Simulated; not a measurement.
# Dielectric response of CaF2 (110) films, part 2 of 4

Wanted: ε of fluorite CaF2 (110) by finite fields on slabs, and the band edges against the vacuum where run.

Plane-wave DFT, PBEsol, built-in PAW.

So far, gap on the k-mesh (eV): step 2 (relaxing the slab, 12 atoms, units 4) 5.89.

## 3. Atoms held, 12 atoms, units 4, field 0.1 V/Å

A sawtooth potential applies the field, turning back in the middle of the vacuum. With the dipole correction the typed value is the field outside the slab. The induced dipole is small, so the SCF threshold is tight.

input.yaml reads:

```yaml
crystal:
  lattice:
    - [3.86080303, 0.0, 0.0]
    - [0.0, 5.46, 0.0]
    - [0.0, 0.0, 23.7912045379]
  atoms:
    - { symbol: Ca, position: [0.5, 0.5, 0.3880521542] }
    - { symbol: F, position: [0.0, 0.7356088537, 0.3796102606] }
    - { symbol: F, position: [0.0, 0.2643911463, 0.3796102606] }
    - { symbol: Ca, position: [0.0, 0.0, 0.4547289995] }
    - { symbol: F, position: [0.5, 0.2474200059, 0.4614364298] }
    - { symbol: F, position: [0.5, 0.7525799941, 0.4614364298] }
    - { symbol: Ca, position: [0.5, 0.5, 0.5452709986] }
    - { symbol: F, position: [0.0, 0.7474200031, 0.5385635722] }
    - { symbol: F, position: [0.0, 0.2525799969, 0.5385635722] }
    - { symbol: Ca, position: [0.0, 0.0, 0.6119478451] }
    - { symbol: F, position: [0.5, 0.2356088559, 0.6203897387] }
    - { symbol: F, position: [0.5, 0.7643911441, 0.6203897387] }
kpoints:
  mp_grid: { grid: [8, 6, 1] }
hamiltonian:
  xc: pbesol
scf:
  occupations: { method: fixed }
  convergence: { dr2_threshold: 1.0e-10 }
efield:
  axis: 3
  dipole_correction: true
  ramp_position: 0.9675
  ramp_width: 0.0649
  amplitude: 0.1
output:
  write_potential: true
  write_density: true
  volumetric_format: npy
```

Launch:

```console
dft run input.yaml --threads 4 --pin off --max-ram 12288MiB --backend cpu --events-out ev --progress --plain --runs-dir out
```

Numbers of over 12 decimals in the logs are rounded to 6 here.

The log of the run:

```text
[...]
Crystal: 12 atoms, lattice volume = 501.518 Å³
Basis set: ecut = 420 eV, 9829 PW (Γ)
Bands: 60, of which v1, the nominal top of the filled ones, is band 48 counted from 1 (47 counted from 0)
Symmetry: 4 space group operations
k-points: 20 of 48
[...]
SCF iter   1: F=—  HF=-13607.731253 eV  |F-HF|=—  |Δ(HF+E_count)|=         —  Δρ=5.85e-2  dr2=1.88e1  ethr=3.10e-3  p=0.097 e·Å  D=3.51e-2 V/Å  ΔV_dip=-0.83 eV  dr2_dipole=1.52e-3  V_vac-E_F(+/−)=14.01/12.69 eV  ⟨swp⟩=8.1  Hψ=4726  notcnv=0  defer=193
[...]
SCF iter  12: F=-13601.879334 eV  HF=-13601.879334 eV  |F-HF|=1.56e-10  |Δ(HF+E_count)|=  9.62e-10  Δρ=1.71e-7  dr2=6.09e-11  ethr=1.00e-12  p=0.053 e·Å  D=1.92e-2 V/Å  ΔV_dip=-0.46 eV  dr2_dipole=1.88e-15  V_vac-E_F(+/−)=7.56/5.86 eV  ⟨swp⟩=31.6  Hψ=8069  notcnv=0
SCF 1 converged in 12 iterations: F = -13601.879334 eV  dr2 = 6.09e-11
[...]
SCF converged after 12 iterations
[...]
Free energy (F): -13601.879334 eV
[...]
Internal energy: -13601.879334 eV  (E = F + TS)
E sigma→0 (E₀):  -13601.879334 eV
Fermi energy:    -3.330885 eV
Dipole field:    D = 0.019160 V/Å  (p = 0.053103 e·Å, saw-weighted, corrected)
Work function:   not extracted (applied field tilts the vacuum); planar V_es + V_field profile in the machine report
[...]
--- Band table (eV; the first three rows and the last of 20) ---
  k-point 0: bands = [... 44 lower, -4.2576, -4.0549, -3.5711, -3.3309, 2.2441, 2.7849, 3.2023, 4.0972, ... 8 higher]
  k-point 1: bands = [... 44 lower, -4.2368, -4.0708, -3.7133, -3.4735, 2.3886, 2.9301, 3.3461, 4.1927, ... 8 higher]
  k-point 2: bands = [... 44 lower, -4.1908, -4.0946, -4.0438, -3.8136, 2.7800, 3.3178, 3.7609, 4.1573, ... 8 higher]
  k-point 19: bands = [... 44 lower, -4.1773, -4.1635, -4.0625, -3.9707, 4.4138, 4.4358, 4.4440, 4.8110, ... 8 higher]
```

Elapsed: 19 s, on 4 threads of Arm Neoverse V2, shared host; peak memory 1.2 GiB; 74 s of CPU time.

This step gave:

| Item | Value |
| --- | --- |
| gap on the k-mesh | 5.575 eV |
| dipole along the normal | 0.05310 e·Å |

The dipole is 0.0531 e·Å, and the gap on the mesh 5.575 eV.

## 4. Atoms held, 12 atoms, units 4, field -0.1 V/Å

Edit input.yaml of step 3 so:

```diff
@@ -30,3 +30,3 @@
   ramp_width: 0.0649
-  amplitude: 0.1
+  amplitude: -0.1
 output:
```

The log of the run:

```text
[...]
Crystal: 12 atoms, lattice volume = 501.518 Å³
Basis set: ecut = 420 eV, 9829 PW (Γ)
Bands: 60, of which v1, the nominal top of the filled ones, is band 48 counted from 1 (47 counted from 0)
Symmetry: 4 space group operations
k-points: 20 of 48
[...]
k-point 0: bands = [... 44 lower, -4.2578, -4.0550, -3.5713, -3.3311, 2.2435, 2.7846, 3.1937, 4.0969, ... 8 higher]
  k-point 1: bands = [... 44 lower, -4.2370, -4.0710, -3.7135, -3.4737, 2.3880, 2.9298, 3.3373, 4.1925, ... 8 higher]
  k-point 2: bands = [... 44 lower, -4.1910, -4.0948, -4.0440, -3.8138, 2.7795, 3.3176, 3.7520, 4.1569, ... 8 higher]
  k-point 19: bands = [... 44 lower, -4.1775, -4.1637, -4.0627, -3.9709, 4.4136, 4.4356, 4.4438, 4.8107, ... 8 higher]
[key lines of the parts left out:]
SCF converged after 12 iterations
Free energy (F): -13601.879333 eV
Fermi energy:    -3.331064 eV
Dipole field:    D = -0.019159 V/Å  (p = -0.053100 e·Å, saw-weighted, corrected)
```

It took 19 s on 4 threads; peak memory 1.2 GiB.

The dipole is -0.0531 e·Å, and the gap on the mesh 5.575 eV.

## 5. Response with the atoms held, 12 atoms, units 4

This step: plane-wave DFT, PBEsol, built-in PAW; response to a field along the normal, atoms held.

The two fields give this film's response with the atoms held: the electronic part.

This step gave:

| Item | Value |
| --- | --- |
| equivalent conductor thickness p/(ε₀AE) | 4.558 Å |
| distance between the outer atoms | 5.728 Å |
| thickness | 7.722 Å |

Local field over the applied field, running mean. From the potentials at -0.1 and 0.1 V/Å; running mean over 1.93 Å, taken twice. Local field over applied field against z:

z (Å), local field over applied field and a bar from the least value:
```
      4.5      1.000 ##############################
      5.0      0.999 ##############################
      5.5      0.997 ##############################
      6.0      0.989 #############################
      6.5      0.968 ############################
      7.0      0.918 ##########################
      7.5      0.830 #####################
      8.0      0.712 ###############
      8.5      0.588 #########
      9.0      0.488 ####
      9.5      0.429 #
     10.0      0.410 
     10.5      0.413 
     11.0      0.426 #
     11.5      0.438 #
     12.0      0.440 ##
     12.5      0.434 #
     13.0      0.421 #
     13.5      0.410 
     14.0      0.414 
     14.5      0.448 ##
     15.0      0.526 ######
     15.5      0.638 ############
     16.0      0.764 ##################
     16.5      0.872 #######################
     17.0      0.943 ###########################
     17.5      0.979 #############################
     18.0      0.993 ##############################
     18.5      0.998 ##############################
     19.0      0.999 ##############################
     19.5      1.000 ##############################
```

Electrons, planar mean, per unit field. Table of induced electron density by z:

z (Å), induced electron density (e/Å³ per V/Å) and a bar from the least value:
```
      4.5    0.00000 ###############
      5.0    0.00000 ###############
      5.5    0.00001 ###############
      6.0    0.00003 ###############
      6.5    0.00011 ################
      7.0    0.00034 #################
      7.5    0.00097 ####################
      8.0    0.00232 ##########################
      8.5    0.00312 ##############################
      9.0    0.00079 ###################
      9.5   -0.00161 #######
     10.0   -0.00022 ##############
     10.5    0.00154 ######################
     11.0   -0.00048 #############
     11.5   -0.00197 ######
     12.0    0.00071 ###################
     12.5    0.00139 ######################
     13.0    0.00026 ################
     13.5   -0.00171 #######
     14.0    0.00168 #######################
     14.5    0.00001 ###############
     15.0   -0.00120 #########
     15.5   -0.00317 
     16.0   -0.00167 #######
     16.5   -0.00063 ############
     17.0   -0.00021 ##############
     17.5   -0.00007 ###############
     18.0   -0.00002 ###############
     18.5   -0.00001 ###############
     19.0    0.00000 ###############
     19.5    0.00000 ###############
```

By hand: between -0.1 and 0.1 V/Å the dipole changes by 0.1062 e·Å, a slope of 0.5310 e·Å²/V. A perfect conductor of thickness t has p = ε₀AEt, so t = 180.95 × 0.5310 / 21.080 = 4.56 Å (e/ε₀ = 180.95 V·Å, A in Å²).

The induced dipole is that of a conductor 4.56 Å thick.

## 6. Relaxing in the field, 12 atoms, field 0.05 V/Å

This step: plane-wave DFT, PBEsol, built-in PAW.

Now the atoms may follow the field. A weak field makes forces of meV/Å to tens of meV/Å, so the force tolerance is set well below the usual one.

Edit input.yaml of step 4 so:

```diff
@@ -28,5 +28,8 @@
   dipole_correction: true
-  ramp_position: 0.9675
-  ramp_width: 0.0649
-  amplitude: -0.1
+  ramp_position: 0.97
+  ramp_width: 0.06
+  amplitude: 0.05
+relax:
+  f_tol: 0.0006
+  max_steps: 70
 output:
```

The log of the run:

```text
[...]
Crystal: 12 atoms, lattice volume = 501.518 Å³
Basis set: ecut = 420 eV, 9829 PW (Γ), exchange–correlation on 54×80×320 points (8 copies of the dense FFT grid, shifted against one another)
Bands: 60, of which v1, the nominal top of the filled ones, is band 48 counted from 1 (47 counted from 0)
Symmetry: 4 space group operations
k-points: 20 of 48
[...]
SCF iter   1: F=—  HF=-13607.727359 eV  |F-HF|=—  |Δ(HF+E_count)|=         —  Δρ=5.86e-2  dr2=1.88e1  ethr=3.10e-3  p=0.049 e·Å  D=1.75e-2 V/Å  ΔV_dip=-0.42 eV  dr2_dipole=3.81e-4  V_vac-E_F(+/−)=13.71/13.04 eV  ⟨swp⟩=8.2  Hψ=4756  notcnv=0  defer=191
[...]
SCF iter  12: F=-13601.876725 eV  HF=-13601.876725 eV  |F-HF|=3.02e-10  |Δ(HF+E_count)|=  7.55e-10  Δρ=1.65e-7  dr2=5.66e-11  ethr=1.00e-12  p=0.027 e·Å  D=9.58e-3 V/Å  ΔV_dip=-0.23 eV  dr2_dipole=1.51e-14  V_vac-E_F(+/−)=7.22/6.36 eV  ⟨swp⟩=7.2  Hψ=6141  notcnv=0
SCF 1 converged in 12 iterations: F = -13601.876725 eV  dr2 = 5.66e-11
[...]
relax step   1: F+E_penalty+E_count = -13601.87672514 eV  Δ(F+E_penalty+E_count) = +0.000e0 eV  max|allowed force component| = 5.102e-2 eV/Å  Δτ_max = 0.0000 Å  (12 SCF iters, accepted)
[...]
SCF iter   8: F=-13601.877066 eV  HF=-13601.877066 eV  |F-HF|=4.55e-11  |Δ(HF+E_count)|=  3.00e-10  Δρ=1.06e-7  dr2=3.23e-11  ethr=1.00e-12  p=0.044 e·Å  D=1.60e-2 V/Å  ΔV_dip=-0.38 eV  dr2_dipole=9.22e-16  V_vac-E_F(+/−)=7.19/6.49 eV  ⟨swp⟩=7.0  Hψ=5866  notcnv=0
SCF 2 converged in 8 iterations: F = -13601.877066 eV  dr2 = 3.23e-11
[...]
relax step   2: F+E_penalty+E_count = -13601.87706620 eV  Δ(F+E_penalty+E_count) = -3.411e-4 eV  max|allowed force component| = 1.203e-2 eV/Å  Δτ_max = 0.0039 Å  (8 SCF iters, accepted)
SCF iter   1: F=—  HF=-13601.877464 eV  |F-HF|=—  |Δ(HF+E_count)|=         —  Δρ=4.87e-5  dr2=2.98e-5  ethr=6.10e-7  p=0.044 e·Å  D=1.60e-2 V/Å  ΔV_dip=-0.38 eV  dr2_dipole=3.57e-6  V_vac-E_F(+/−)=7.19/6.48 eV  ⟨swp⟩=3.5  Hψ=2141  notcnv=0  defer=200
[...]
SCF iter   7: F=-13601.877101 eV  HF=-13601.877101 eV  |F-HF|=8.91e-11  |Δ(HF+E_count)|=  4.06e-10  Δρ=7.35e-8  dr2=1.48e-11  ethr=1.00e-12  p=0.042 e·Å  D=1.50e-2 V/Å  ΔV_dip=-0.36 eV  dr2_dipole=2.89e-15  V_vac-E_F(+/−)=7.20/6.47 eV  ⟨swp⟩=6.8  Hψ=5698  notcnv=0
SCF 3 converged in 7 iterations: F = -13601.877101 eV  dr2 = 1.48e-11
relax step   3: F+E_penalty+E_count = -13601.87710125 eV  Δ(F+E_penalty+E_count) = -3.505e-5 eV  max|allowed force component| = 9.447e-4 eV/Å  Δτ_max = 0.0011 Å  (7 SCF iters, accepted)
SCF iter   1: F=—  HF=-13601.877102 eV  |F-HF|=—  |Δ(HF+E_count)|=         —  Δρ=3.83e-6  dr2=1.98e-7  ethr=1.23e-9  p=0.042 e·Å  D=1.50e-2 V/Å  ΔV_dip=-0.36 eV  dr2_dipole=5.38e-9  V_vac-E_F(+/−)=7.20/6.47 eV  ⟨swp⟩=3.5  Hψ=2955  notcnv=0  defer=145
[...]
SCF iter   5: F=-13601.877101 eV  HF=-13601.877101 eV  |F-HF|=1.02e-10  |Δ(HF+E_count)|=  4.73e-11  Δρ=6.07e-8  dr2=8.22e-12  ethr=1.00e-12  p=0.042 e·Å  D=1.50e-2 V/Å  ΔV_dip=-0.36 eV  dr2_dipole=2.76e-18  V_vac-E_F(+/−)=7.20/6.47 eV  ⟨swp⟩=6.2  Hψ=5483  notcnv=0
SCF 4 converged in 5 iterations: F = -13601.877101 eV  dr2 = 8.22e-12
relax step   4: F+E_penalty+E_count = -13601.87710149 eV  Δ(F+E_penalty+E_count) = -2.383e-7 eV  max|allowed force component| = 3.299e-4 eV/Å  Δτ_max = 0.0001 Å  (5 SCF iters, accepted)
NSCF: frozen V_eff on 20 k-points
the band table was solved once a step of the walk had ended and its energy, with any forces and stress, was formed, with the checks that follow a solve (7654 applications of the Hamiltonian). They found nothing against the state; the energy, forces and stress were not computed again (output.eigenvalues in the input reference)
[...]
SCF converged after 5 iterations
[...]
Free energy (F): -13601.877101 eV
[...]
Internal energy: -13601.877101 eV  (E = F + TS)
E sigma→0 (E₀):  -13601.877101 eV
Fermi energy:    -3.437644 eV
Dipole field:    D = 0.015004 V/Å  (p = 0.041585 e·Å, saw-weighted, corrected)
Work function:   not extracted (applied field tilts the vacuum); planar V_es + V_field profile in the machine report
[...]
--- Forces (eV/Å), atoms counted from 1 ---
  atom   1  Ca     0.00000000     0.00000000    -0.00028674
  atom   2  F      0.00000000    -0.00009418    -0.00010440
  atom   3  F      0.00000000     0.00009418    -0.00010440
  atom   4  Ca     0.00000000     0.00000000     0.00032999
  atom   5  F      0.00000000    -0.00015044     0.00009725
  atom   6  F      0.00000000     0.00015044     0.00009725
  atom   7  Ca     0.00000000     0.00000000     0.00025992
  atom   8  F      0.00000000     0.00016447     0.00007503
  atom   9  F      0.00000000    -0.00016447     0.00007503
  atom  10  Ca     0.00000000     0.00000000    -0.00025614
  atom  11  F      0.00000000     0.00008729    -0.00009103
  atom  12  F      0.00000000    -0.00008729    -0.00009103
  max |Σ_I F_I| component: 7.29e-7 eV/Å
--- Band table (eV; the first three rows and the last of 20) ---
  k-point 0: bands = [... 44 lower, -4.1768, -4.1407, -3.4644, -3.4376, 2.4148, 2.6415, 3.4508, 4.1397, ... 8 higher]
  k-point 1: bands = [... 44 lower, -4.1903, -4.1550, -3.6070, -3.5801, 2.5694, 2.7738, 3.6000, 4.2391, ... 8 higher]
  k-point 2: bands = [... 44 lower, -4.1993, -4.1630, -3.9459, -3.9191, 2.9761, 3.1403, 4.0290, 4.3001, ... 8 higher]
  k-point 19: bands = [... 44 lower, -4.1482, -4.1314, -4.0880, -4.0603, 4.4446, 4.4501, 4.5902, 4.6702, ... 8 higher]
--- Relaxed structure (4 steps of the walk, 4 accepted, 0 SCFs on fresh bases) ---
  F+E_penalty+E_count = -13601.87710149 eV   max|allowed force component| = 3.299e-4 eV/Å
  atoms:
    - { symbol: Ca, position: [0.5, 0.500000, 0.388171] }
    - { symbol: F, position: [0.0, 0.735650, 0.379525] }
    - { symbol: F, position: [0.0, 0.264350, 0.379525] }
    - { symbol: Ca, position: [0.0, 0.0, 0.454827] }
    - { symbol: F, position: [0.5, 0.247339, 0.461413] }
    - { symbol: F, position: [0.5, 0.752661, 0.461413] }
    - { symbol: Ca, position: [0.5, 0.500000, 0.545365] }
    - { symbol: F, position: [0.0, 0.747504, 0.538543] }
    - { symbol: F, position: [0.0, 0.252496, 0.538543] }
    - { symbol: Ca, position: [0.0, 0.0, 0.612064] }
    - { symbol: F, position: [0.5, 0.235571, 0.620306] }
    - { symbol: F, position: [0.5, 0.764429, 0.620306] }
```

Elapsed: 42 s, on 4 threads; peak memory 1.1 GiB.

No atom moved by 0.005 Å in the relaxation.

This step gave:

- gap on the k-mesh: 5.852 eV
- dipole along the normal: 0.04159 e·Å

The relaxation took 4 steps and lowered the energy by 3.8e-4 eV; the largest force on the free atoms ends at 3.3e-4 eV/Å.

The dipole is 0.0416 e·Å, and the gap on the mesh 5.852 eV.

## 7. Relaxing in the field, 12 atoms, field -0.05 V/Å

The opposite sign, again from the field-free geometry; the difference of the two cancels what relaxes without a field.

Edit input.yaml of step 6 so:

```diff
@@ -30,3 +30,3 @@
   ramp_width: 0.06
-  amplitude: 0.05
+  amplitude: -0.05
 relax:
```

The log of the run:

```text
[...]
Crystal: 12 atoms, lattice volume = 501.518 Å³
Basis set: ecut = 420 eV, 9829 PW (Γ), exchange–correlation on 54×80×320 points (8 copies of the dense FFT grid, shifted against one another)
Bands: 60, of which v1, the nominal top of the filled ones, is band 48 counted from 1 (47 counted from 0)
Symmetry: 4 space group operations
k-points: 20 of 48
[...]
- { symbol: Ca, position: [0, 0, 0.454635] }
    - { symbol: F, position: [0.5, 0.247504, 0.461457] }
    - { symbol: F, position: [0.5, 0.752496, 0.461457] }
    - { symbol: Ca, position: [0.5, 0.500000, 0.545173] }
    - { symbol: F, position: [0, 0.747339, 0.538587] }
    - { symbol: F, position: [0, 0.252661, 0.538587] }
    - { symbol: Ca, position: [0, 0, 0.611829] }
    - { symbol: F, position: [0.5, 0.235650, 0.620475] }
    - { symbol: F, position: [0.5, 0.764350, 0.620475] }
[key lines of the parts left out:]
SCF converged after 5 iterations
Free energy (F): -13601.877101 eV
Fermi energy:    -3.437644 eV
Dipole field:    D = -0.015004 V/Å  (p = -0.041585 e·Å, saw-weighted, corrected)
```

It took 42 s on 4 threads; peak memory 1.1 GiB.

No atom moved by 0.005 Å in the relaxation.

The relaxation took 4 steps and lowered the energy by 3.8e-4 eV; the largest force on the free atoms ends at 3.3e-4 eV/Å.

The dipole is -0.0416 e·Å, and the gap on the mesh 5.852 eV.

## 8. Response with the atoms relaxed, 12 atoms, units 4

This step: plane-wave DFT, PBEsol, built-in PAW; response to a field along the normal, atoms relaxed.

The two relaxed runs give the static response.

This step gave:

| Item | Value |
| --- | --- |
| equivalent conductor thickness p/(ε₀AE) | 7.139 Å |

Local field over the applied field, running mean. From the potentials at -0.05 and 0.05 V/Å; running mean over 1.93 Å, taken twice. Table of local field over applied field by z:

| z (Å) | local field over applied field |
| --- | --- |
| 4.16 | 1.000 |
| 4.61 | 1.000 |
| 5.06 | 0.999 |
| 5.35 | 0.998 |
| 5.80 | 0.993 |
| 6.25 | 0.979 |
| 6.69 | 0.928 |
| 7.14 | 0.853 |
| 7.43 | 0.786 |
| 7.88 | 0.626 |
| 8.33 | 0.429 |
| 8.77 | 0.284 |
| 9.22 | 0.101 |
| 9.67 | -0.0238 |
| 9.96 | -0.0145 |
| 10.41 | 0.00778 |
| 10.85 | 0.0748 |
| 11.30 | 0.198 |
| 11.75 | 0.252 |
| 12.04 | 0.252 |
| 12.49 | 0.198 |
| 12.94 | 0.0748 |
| 13.38 | 0.00778 |
| 13.83 | -0.0145 |
| 14.13 | -0.0238 |
| 14.57 | 0.101 |
| 15.02 | 0.284 |
| 15.46 | 0.429 |
| 15.91 | 0.626 |
| 16.36 | 0.786 |
| 16.65 | 0.853 |
| 17.10 | 0.928 |
| 17.55 | 0.979 |
| 17.99 | 0.993 |
| 18.44 | 0.998 |
| 18.74 | 0.999 |
| 19.18 | 1.000 |
| 19.63 | 1.000 |

The induced dipole is that of a conductor 7.14 Å thick.

(Continued in part 3 of 4.)

[Logs are printed without paths, hosts, clocks, repeated set-up lines and the standing remarks that a program may print on its own settings, such as how far it seeks lower states.]

[Hosts, paths, dates, database ids (printed as entryN), source tags and the programs' standing remarks are cut or masked in the printed files.]

[Maps of the electrostatic potential energy from the program leave out the sawtooth potential of an applied field or a dipole correction, so their vacuum need not be flat; planar profiles and work functions include it.]
